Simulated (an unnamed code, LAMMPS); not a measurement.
## How settings change the result for liquid Al48Cu52 (at. %) at 1200 K (61 atoms)

One fixed geometry of liquid Al48Cu52 (at. %) at 1200 K (61 atoms) is solved on a ladder of settings. A setting counts as converged where the r.m.s. difference of forces stays under 1 % of the r.m.s. force.

Program: the unnamed code. Level of theory: Kohn-Sham DFT, PBE, PAW (set soft_2), plane waves. Results are calculated unless marked as measured.

### 1. Starting point

The cell holds 61 atoms: 29 Al and 32 Cu. Its edges and angles: a = 9.836 Å, b = 9.836 Å, c = 9.836 Å, α = 90.0°, β = 90.0°, γ = 90.0°. 61 atoms (29 Al, 32 Cu) placed at random at 4.85 g/cm³, melted at 1800 K for 10 ps at fixed volume with the EAM Al-Cu potential (Cai and Ye, Phys. Rev. B 54, 8398 (1996)). Snapshot at the end of a hold of 10 ps at 1200 K and zero pressure.

What the set-up can't give: The starting topology of bonds comes from the classical model, and needn't be the one that DFT or experiment would give. The electron count is odd and the run has no spin polarisation.

### 2. How the cell was made

A classical potential makes the cell.

This step: classical MD, EAM Al-Cu potential (Cai and Ye, Phys. Rev. B 54, 8398 (1996)) (LAMMPS 22 Jul 2025 - Update 4).

in.lmp

```
# melt-quench of Al29Cu32
units metal
atom_style atomic
boundary p p p
region box block 0 9.8783 0 9.8783 0 9.8783
create_box 2 box
mass 1 26.9815   # Al
mass 2 63.5460   # Cu
create_atoms 1 random 29 569830 NULL overlap 1.81 maxtry 2000
create_atoms 2 random 32 569837 NULL overlap 1.81 maxtry 2000
pair_style eam/alloy
pair_coeff * * AlCu.eam.alloy Al Cu
neigh_modify delay 0 every 1 check yes
thermo_style custom step time temp pe press density
thermo_modify norm yes
timestep 0.002
thermo 100
min_style cg
minimize 1e-4 1e-4 200 2000
reset_timestep 0
velocity all create 1800 569831 mom yes dist gaussian
fix lim all nve/limit 0.05
fix lan all langevin 1800 1800 0.2 569832 zero yes
thermo 500
run 1000 post no
unfix lim
unfix lan
thermo 833
fix md all nvt temp 1800 1800 0.2
run 5000 post no
unfix md
thermo 833
fix md all npt temp 1800 1200 0.2 iso 0 0 2
run 2500 post no
unfix md
compute msd all msd com yes
thermo 1250
fix md all npt temp 1200 1200 0.2 iso 0 0 2
run 5000 post no
print "== T1200: mean square displacement over the hold $(c_msd[4]:%.2f) A^2"
unfix md
uncompute msd
write_dump all custom T1200.dump id type xs ys zs modify sort id
```

The run is started by

```sh
lmp -in in.lmp -log none -nocite
```

Numbers of over 12 decimals in the logs are rounded to 6 here.

What it wrote:

```text
LAMMPS (22 Jul 2025 - Update 4)
Created orthogonal box = (0 0 0) to (9.8783 9.8783 9.8783)
Created 29 atoms
Created 32 atoms
   Step          Time           Temp          PotEng         Press         Density
         0   0              0             -1.7641709      463081.88      4.8509563
        65   0.13           0             -3.5061612     -83099.533      4.8509563
Minimization stats:
  Stopping criterion = energy tolerance
  Energy initial, next-to-last, final =
     -1.76417094692695  -3.50590600295102  -3.50616120990407
  Force two-norm initial, final = 63.548784 0.27013918
  Iterations, force evaluations = 65 84
   Step          Time           Temp          PotEng         Press         Density
         0   0              1800          -3.5061612     -67630.583      4.8509563
       500   1              1392.217      -3.3014773      19057.828      4.8509563
      1000   2              1532.9959     -3.3096174      12894.886      4.8509563
   Step          Time           Temp          PotEng         Press         Density
      1000   2              1532.9959     -3.3096174      12894.886      4.8509563
      1666   3.332          1529.611      -3.272429       24787.557      4.8509563
      2499   4.998          1775.6719     -3.2817562      28949.952      4.8509563
      3332   6.664          1754.4636     -3.235458       49118.721      4.8509563
      4165   8.33           1916.5381     -3.3030034      21129.008      4.8509563
      4998   9.996          2014.4135     -3.2944081      31609.977      4.8509563
      5831   11.662         1581.3129     -3.2866214      23228.609      4.8509563
[... 1 line left out ...]
   Step          Time           Temp          PotEng         Press         Density
[... 5 lines left out ...]
   Step          Time           Temp          PotEng         Press         Density
[... 2 lines left out ...]
     10000   20             1153.8602     -3.3716107     -4264.109       4.9029181
     11250   22.5           1272.3563     -3.3784224      11855.743      5.0206133
     12500   25             1314.6595     -3.338324      -6107.0681      4.8064643
     13500   27             923.54114     -3.3756956     -5393.1784      4.9139927
== T1200: mean square displacement over the hold 20.74 A^2
```

### 3. Plane-wave single point

The first run fixes the reference, at a cutoff of 420 eV.

input.yaml

```yaml
crystal:
  lattice:
    - [9.83588, 0.0, 0.0]
    - [0.0, 9.83588, 0.0]
    - [0.0, 0.0, 9.83588]
  atoms:
    - { symbol: Al, position: [0.60254, 0.81881, 0.41464] }
    - { symbol: Al, position: [0.33026, 0.83415, 0.49003] }
    - { symbol: Al, position: [0.81719, 0.06895, 0.0483] }
    - { symbol: Al, position: [0.09711, 0.55841, 0.8704] }
    - { symbol: Al, position: [0.62454, 0.38483, 0.75948] }
    - { symbol: Al, position: [0.51362, 0.52831, 0.59008] }
    - { symbol: Al, position: [0.43499, 0.08984, 0.35476] }
    - { symbol: Al, position: [0.6897, 0.59906, 0.31999] }
    - { symbol: Al, position: [0.95926, 0.34073, 0.06665] }
    - { symbol: Al, position: [0.60157, 0.72382, 0.07054] }
    - { symbol: Al, position: [0.7929, 0.46036, 0.4988] }
    - { symbol: Al, position: [0.48737, 0.90892, 0.91615] }
    - { symbol: Al, position: [0.72952, 0.06735, 0.3644] }
    - { symbol: Al, position: [0.64842, 0.11298, 0.79562] }
    - { symbol: Al, position: [0.30591, 0.71808, 0.05324] }
    - { symbol: Al, position: [0.87653, 0.95088, 0.68522] }
    - { symbol: Al, position: [0.05932, 0.03956, 0.91245] }
    - { symbol: Al, position: [0.10584, 0.32104, 0.64449] }
    - { symbol: Al, position: [0.36356, 0.56735, 0.30543] }
    - { symbol: Al, position: [0.5992, 0.63341, 0.85934] }
    - { symbol: Al, position: [0.22198, 0.129, 0.50255] }
    - { symbol: Al, position: [0.94953, 0.57741, 0.28123] }
    - { symbol: Al, position: [0.44049, 0.45715, 0.06254] }
    - { symbol: Al, position: [0.04188, 0.96977, 0.1829] }
    - { symbol: Al, position: [0.13764, 0.74675, 0.2999] }
    - { symbol: Al, position: [0.88314, 0.21265, 0.54263] }
    - { symbol: Al, position: [0.23794, 0.5623, 0.60001] }
    - { symbol: Al, position: [0.22042, 0.27719, 0.91714] }
    - { symbol: Al, position: [0.85076, 0.79638, 0.45551] }
    - { symbol: Cu, position: [0.33704, 0.87801, 0.25467] }
    - { symbol: Cu, position: [0.89326, 0.21714, 0.83503] }
    - { symbol: Cu, position: [0.61573, 0.8361, 0.66775] }
    - { symbol: Cu, position: [0.46398, 0.00244, 0.59691] }
    - { symbol: Cu, position: [0.02115, 0.01014, 0.48947] }
    - { symbol: Cu, position: [0.93369, 0.73573, 0.78117] }
    - { symbol: Cu, position: [0.82107, 0.8318, 0.17339] }
    - { symbol: Cu, position: [0.4071, 0.28563, 0.68242] }
    - { symbol: Cu, position: [0.30351, 0.99386, 0.05197] }
    - { symbol: Cu, position: [0.34049, 0.77652, 0.73865] }
    - { symbol: Cu, position: [0.76968, 0.82954, 0.9122] }
    - { symbol: Cu, position: [0.03976, 0.71534, 0.07109] }
    - { symbol: Cu, position: [0.00683, 0.59038, 0.58742] }
    - { symbol: Cu, position: [0.38289, 0.47594, 0.81595] }
    - { symbol: Cu, position: [0.8781, 0.47272, 0.81389] }
    - { symbol: Cu, position: [0.37514, 0.3384, 0.44363] }
    - { symbol: Cu, position: [0.08283, 0.40262, 0.39288] }
    - { symbol: Cu, position: [0.1699, 0.82217, 0.88904] }
    - { symbol: Cu, position: [0.03805, 0.21122, 0.25543] }
    - { symbol: Cu, position: [0.30392, 0.26124, 0.17737] }
    - { symbol: Cu, position: [0.57886, 0.3481, 0.33216] }
    - { symbol: Cu, position: [0.58923, 0.95918, 0.14191] }
    - { symbol: Cu, position: [0.29401, 0.03474, 0.78437] }
    - { symbol: Cu, position: [0.47724, 0.166, 0.9552] }
    - { symbol: Cu, position: [0.12893, 0.82899, 0.626] }
    - { symbol: Cu, position: [0.15929, 0.49992, 0.14104] }
    - { symbol: Cu, position: [0.6881, 0.36894, 0.00931] }
    - { symbol: Cu, position: [0.60873, 0.19828, 0.14635] }
    - { symbol: Cu, position: [0.72916, 0.64461, 0.64657] }
    - { symbol: Cu, position: [0.61683, 0.23449, 0.557] }
    - { symbol: Cu, position: [0.8281, 0.60462, 0.01099] }
    - { symbol: Cu, position: [0.81657, 0.30535, 0.27794] }
kpoints:
  mp_grid: { grid: [2, 2, 2] }
hamiltonian:
  xc: pbe
scf:
  occupations: { method: methfessel_paxton, width: 0.15 }
output:
  forces: true
  stress: true
  populations: true
  dos:
    method: { smearing: { sigma: 0.15 } }
    de: 0.1
    projected: { site_lists: { Al: [Al], Cu: [Cu] } }
  eigenvalues: true
  bader: true
  write_density: true
  write_potential: true
  volumetric_format: npy
```

The run is started by

```sh
dft run input.yaml --threads 4 --pin off --max-ram 8192MiB --backend cpu --events-out ev --progress --plain --runs-dir out
```

What it wrote:

```text
Engine: dft, x86_64-unknown-linux-gnu
Pseudopotentials: kind: paw
Pseudopotential: Al, paw, valence charge 3, recommended cutoff 420 eV (normal), Al.paw
Pseudopotential: Cu, paw, valence charge 19, recommended cutoff 420 eV (normal), Cu.paw
[... 5 lines on functional and potentials left out ...]
Crystal: 61 atoms, lattice volume = 951.568 Å³
Basis set: ecut = 420 eV, 18805 PW (Γ), exchange–correlation on 144×144×144 points (8 copies of the dense FFT grid, shifted against one another)
Bands: 417, of which v1, the nominal top of the filled ones, is band 348 counted from 1 (347 counted from 0)
Symmetry: 1 space group operations
Space group: P1 (ITA 1), of the structure as read, at distance tolerance 9.8e-5 Å
k-points: 8
[... 5 lines on functional and potentials left out ...]
Initial density: superposition of atomic densities (neutral atoms: chi_scale 0, normalization atom), corrected by the library's trained network
Initial wavefunctions: pseudopotential atomic-orbital guess
Functional: x = pbe(κ = 0.804, μ = 0.219515), c = pbe(β = 0.066725)
SCF iter   1: F=—  HF=-227584.920358 eV  |F-HF|=—  |Δ(HF+E_count)|=         —  Δρ=3.41e-3  dr2=2.49e-1  ethr=1.77e-3  ⟨swp⟩=5.8  Hψ=12708  notcnv=0  defer=45
preconditioner: auto → Kerker (q_TF=auto, 2.589 Å⁻¹)  [metal: Δε(μ)=0.037 eV  Ē_g=6.520 eV  σ=0.150 eV  W_gap=0.20  n_scr=256 (ndim 8)  ℏωp=25.2 eV  f_vac=0.000  D(μ)=16.81/eV (n_scr^D=80)]
SCF iter   2: F=—  HF=-227584.907990 eV  |F-HF|=—  |Δ(HF+E_count)|=   1.24e-2  S|Δr|=    0.00e0  Δρ=1.49e-3  dr2=9.85e-2  ethr=3.58e-5  ⟨swp⟩=1.1  Hψ=3844  notcnv=0  defer=45
SCF iter   3: F=—  HF=-227584.901249 eV  |F-HF|=—  |Δ(HF+E_count)|=   6.74e-3  S|Δr|=    0.00e0  Δρ=1.38e-3  dr2=3.95e-2  ethr=1.42e-5  ⟨swp⟩=2.1  Hψ=4144  notcnv=0  defer=45
SCF iter   4: F=—  HF=-227584.895972 eV  |F-HF|=—  |Δ(HF+E_count)|=   5.28e-3  S|Δr|=    0.00e0  Δρ=2.48e-4  dr2=2.98e-3  ethr=5.69e-6  ⟨swp⟩=2.0  Hψ=4215  notcnv=0  defer=45
SCF iter   5: F=—  HF=-227584.895710 eV  |F-HF|=—  |Δ(HF+E_count)|=   2.62e-4  S|Δr|=    0.00e0  Δρ=2.08e-4  dr2=4.19e-4  ethr=4.29e-7  ⟨swp⟩=2.8  Hψ=5289  notcnv=0  defer=45
SCF iter   6: F=—  HF=-227584.895660 eV  |F-HF|=—  |Δ(HF+E_count)|=   5.00e-5  S|Δr|=    0.00e0  Δρ=1.24e-4  dr2=1.15e-4  ethr=6.03e-8  ⟨swp⟩=2.0  Hψ=5656  notcnv=0  defer=45
SCF iter   7: F=—  HF=-227584.895637 eV  |F-HF|=—  |Δ(HF+E_count)|=   2.34e-5  S|Δr|=    0.00e0  Δρ=3.18e-5  dr2=2.24e-5  ethr=1.65e-8  ⟨swp⟩=2.0  Hψ=5667  notcnv=0  defer=45
SCF iter   8: F=—  HF=-227584.896305 eV  |F-HF|=—  |Δ(HF+E_count)|=   6.68e-4  S|Δr|=    0.00e0  Δρ=1.71e-5  dr2=2.58e-6  ethr=3.22e-9  ⟨swp⟩=2.0  Hψ=4943  notcnv=0  defer=47
SCF iter   9: F=—  HF=-227584.896305 eV  |F-HF|=—  |Δ(HF+E_count)|=   1.93e-7  S|Δr|=    0.00e0  Δρ=9.39e-6  dr2=8.20e-7  ethr=3.71e-10  ⟨swp⟩=2.0  Hψ=5727  notcnv=0  defer=47
SCF iter  10: F=—  HF=-227584.896305 eV  |F-HF|=—  |Δ(HF+E_count)|=   1.13e-7  S|Δr|=    0.00e0  Δρ=3.69e-6  dr2=1.74e-7  ethr=1.18e-10  ⟨swp⟩=2.0  Hψ=5671  notcnv=0  defer=47
SCF iter  11: F=-227584.896305 eV  HF=-227584.896305 eV  |F-HF|=2.33e-8  |Δ(HF+E_count)|=   1.62e-8  S|Δr|=    0.00e0  Δρ=1.38e-6  dr2=2.76e-8  ethr=1.44e-11  ⟨swp⟩=11.8  Hψ=21830  notcnv=0
SCF 1 converged in 11 iterations: F = -227584.896305 eV  dr2 = 2.76e-8
  greatest PAW one-centre occupation: 1.000 electrons in one spin orbital (limit 2), on the Cu atom at site 48 (counted from 0), in its partial waves of l = 0
SCF converged after 11 iterations
Stability not checked: this state was not tested for a lower state beside it, because cold or Methfessel-Paxton smearing, or corrected tetrahedra, fill the levels in a way that the test cannot read (fill_not_monotonic; see scf.lower_state_search)
Free energy (F): -227584.896305 eV
Harris-Foulkes:  -227584.896305 eV  (|F-HF|=2.33e-8)
Internal energy: -227584.897491 eV  (E = F + TS)
E sigma→0 (E₀):  -227584.896601 eV
Entropy (-TS):   0.001186 eV (0.019 meV/atom)
Fermi energy:    10.484728 eV
Step filling:    the computed levels leave a gap of 0.0075 eV = 0.1 smearing widths at the electron count; against every level under it full and every level over it empty, smearing changes F+E_penalty+E_count by -1.551 meV and its σ→0 estimate by -1.848 meV
--- Per-component energies (eV) ---
  E_band       = -15041.203755
  E_kinetic    = 10218.822376
  E_local      = -197118.884328  (includes V_loc(G=0)·N_el)
  E_nonlocal   = 12782.589086
  E_hartree    = 89085.385694
  E_xc         = -3990.418124
  E_vxc        = -4500.425213  (∫ρ·V_xc dr)
  E_paw        = -66778.724003  (= ΣΔE_a)
  E_vpaw       = -14594.047250  (= ΣTr[D̂ρ^β])
  E_aug_tail   = 0.008905  (compensation charges beyond the density's cutoff)
  E_ewald      = -71783.677096
  E_smearing   = 0.001186  (= −TS)
  E_closure    = -0.000000  (closes the sum)
  Σ components = -227584.896305   (vs F -227584.896305, Δ=0.00e0)
--- Forces (eV/Å), atoms counted from 1 ---
  atom   1  Al    -1.58284813     0.99084914    -0.34320378
  atom   2  Al    -0.09921950    -0.44464760     0.07763712
  atom   3  Al    -0.32866438     0.30756071     0.13702105
  atom   4  Al     0.94203760    -0.03590345     0.15337306
  atom   5  Al     1.21899782    -0.93517443     1.14626223
  atom   6  Al    -0.99139946     0.56754993    -1.36984448
  atom   7  Al     0.93839204     0.46306917    -0.84298186
  atom   8  Al    -1.00783175    -0.16674881    -1.59549004
  atom   9  Al    -0.07596217     0.57962298    -1.00106685
  atom  10  Al    -0.09753900     0.17236251     3.45284623
  atom  11  Al     0.51152731    -1.09740295     0.64865043
  atom  12  Al     0.17551125    -0.03372590    -1.13966012
  atom  13  Al    -0.03507679    -0.13409596    -0.47622369
  atom  14  Al     0.52002505    -0.53051456    -0.81392793
[...]
atom  60  Cu    -0.29051642    -0.32647941     0.62336459
  atom  61  Cu    -0.20598377     0.31531666     0.04270578
  max |Σ_I F_I| component: 1.09e-5 eV/Å
--- Stress (GPa, compression-positive) ---
       -2.528498      -1.025595      -0.146339
       -1.025595      -2.541251       0.386006
       -0.146339       0.386006      -1.815230
  P = ⅓ Tr σ = -2.2950 GPa (-22.950 kbar)
--- Band table (eV; the first three rows and the last of 8) ---
  k-point 0: bands = ["-103.0204", "-102.8540", "-102.8098", "-102.7662", [... 401 levels ...], "15.4359", "15.4686", "15.5390", "15.5955", "15.6578", "15.7163", "15.7890", "15.8804", "15.9465", "15.9636", "16.0400", "16.1106"]
[...]
--- Löwdin populations: 61 sites ---
  site symbol       q [e]
     0     Al      3.2341
     1     Al      3.4054
     2     Al      3.3440
[...]
60     Cu     18.4983
  spilling = 0.006506 (of n_electrons = 695.000000)
--- Bader charges: 61 sites ---
  site symbol  charge [e]  shift [e] shared [e]
     0     Al      0.1633     0.0230     0.1633
     1     Al      1.1542     0.0020     1.1542
     2     Al      0.7744     0.0044     0.7744
[...]
60     Cu     -0.4609     0.0024    -0.4609
  maxima off the nuclei: 1, with 0.6856 electrons
  on the straight line to a nucleus their density falls by 6.6e-3 of itself; PAW files or a low cutoff
  can make one that falls by little (a run on other files and one at a higher cutoff tell): if they did, read the shared
  charge, to which what the maxima have on the atom's side is counted
  estimated error of the sums over rays = 7.7e-4 e
```

It took 3.8 min on 4 threads of Intel Xeon 6975P-C (Granite Rapids), shared host; peak memory 7.1 GiB; 15 min of CPU time.

Numbers from this run:

```
free energy                             : -227584.8963 eV
free energy per atom                    : -3730.8999 eV/atom
SCF cycles                              : 11
pressure                                : -2.295 GPa
r.m.s. force component                  : 0.7001 eV/Å
longest force                           : 3.459 eV/Å
Fermi energy                            : 10.48 eV
levels partly filled by over 2 per cent : 17
spilling of the projection              : 0.006506
```

The r.m.s. force component of 0.70 eV/Å and the pressure of -2.3 GPa set the scale for the differences below.

### 4. Γ point alone

Dropping to Γ tests how far the cell itself samples the zone.

input.yaml, the sections that differ from step 3:

```yaml
kpoints:
  mp_grid: { grid: [1, 1, 1] }
output:
  forces: true
  stress: true
  populations: intrinsic
  dos:
    method: { smearing: { sigma: 0.15 } }
    de: 0.1
    projected: { site_lists: { Al: [Al], Cu: [Cu] } }
  eigenvalues: true
# crystal, hamiltonian, scf: as in step 3
```

What it wrote:

```text
[...]
Crystal: 61 atoms, lattice volume = 951.568 Å³
Basis set: ecut = 420 eV, 18805 PW (Γ), exchange–correlation on 144×144×144 points (8 copies of the dense FFT grid, shifted against one another)
Bands: 417, of which v1, the nominal top of the filled ones, is band 348 counted from 1 (347 counted from 0)
Symmetry: 1 space group operations
[...]
k-points: 1
[...]
SCF iter   1: F=—  HF=-227579.158210 eV  |F-HF|=—  |Δ(HF+E_count)|=         —  Δρ=9.22e-3  dr2=1.80e0  ethr=1.77e-3  ⟨swp⟩=5.0  Hψ=1542  notcnv=0  defer=15
[...]
SCF iter  11: F=-227578.901080 eV  HF=-227578.901080 eV  |F-HF|=5.47e-8  |Δ(HF+E_count)|=   3.40e-8  S|Δr|=    0.00e0  Δρ=2.26e-6  dr2=5.15e-8  ethr=1.44e-11  ⟨swp⟩=9.0  Hψ=1787  notcnv=0
SCF 1 converged in 11 iterations: F = -227578.901080 eV  dr2 = 5.15e-8
[...]
SCF converged after 11 iterations
[...]
Free energy (F): -227578.901080 eV
[...]
Internal energy: -227578.904747 eV  (E = F + TS)
E sigma→0 (E₀):  -227578.901997 eV
Entropy (-TS):   0.003666 eV (0.060 meV/atom)
Fermi energy:    10.105474 eV
[...]
--- Forces (eV/Å), atoms counted from 1 ---
  atom   1  Al    -1.46224125     1.01106273    -0.17722559
  atom   2  Al    -0.25404222    -0.31966512    -0.05271288
  atom   3  Al    -0.24420581     0.20676082    -0.09285066
  atom   4  Al     1.19073505     0.08896425     0.26737442
  atom   5  Al     0.86422909    -0.53489512     1.16153096
  atom   6  Al    -0.82258627     0.52141597    -1.25189709
  atom   7  Al     0.96882970     0.40132695    -0.58291272
  atom   8  Al    -0.90870757    -0.21842389    -1.61849657
  atom   9  Al     0.02030970     0.59682375    -1.12309526
  atom  10  Al     0.06405336     0.07154752     3.43936779
  atom  11  Al     0.13190131    -0.62097606     0.56774381
  atom  12  Al     0.43234764    -0.31583118    -1.02878803
  atom  13  Al    -0.08258213    -0.08772066    -0.12687991
  atom  14  Al     0.65220507    -0.81633420    -0.74948972
[...]
atom  60  Cu    -0.24204236    -0.34093797     0.70688632
  atom  61  Cu    -0.35495560     0.46908461     0.13570682
  max |Σ_I F_I| component: 1.57e-5 eV/Å
--- Stress (GPa, compression-positive) ---
       -3.012035      -0.204646      -0.119876
       -0.204646      -2.553294       0.326942
       -0.119876       0.326942      -1.144319
  P = ⅓ Tr σ = -2.2365 GPa (-22.365 kbar)
--- Band table (eV) ---
[...]
--- intrinsic populations: 61 sites ---
  site symbol       q [e]
     0     Al      3.3141
     1     Al      3.5649
     2     Al      3.4482
[...]
60     Cu     18.5483
  spilling = 0.000000 (of n_electrons = 695.000000)
```

Wall time 7.6 s (4 threads); peak memory 1.6 GiB.

Forces differ from the reference by 148 meV/Å r.m.s., 21 % of their size, far over a tolerance of 1 %; the energy by +98 meV/atom and the pressure by +0.058 GPa. The setting is coarser than the default on purpose.

(Part 1 of 2 ends here.)

[Logs are printed without paths, hosts, clocks, repeated set-up lines and the standing remarks that a program may print on its own settings, such as how far it seeks lower states.]

[Hosts, paths, dates, database ids (printed as entryN), source tags and the programs' standing remarks are cut or masked in the printed files.]
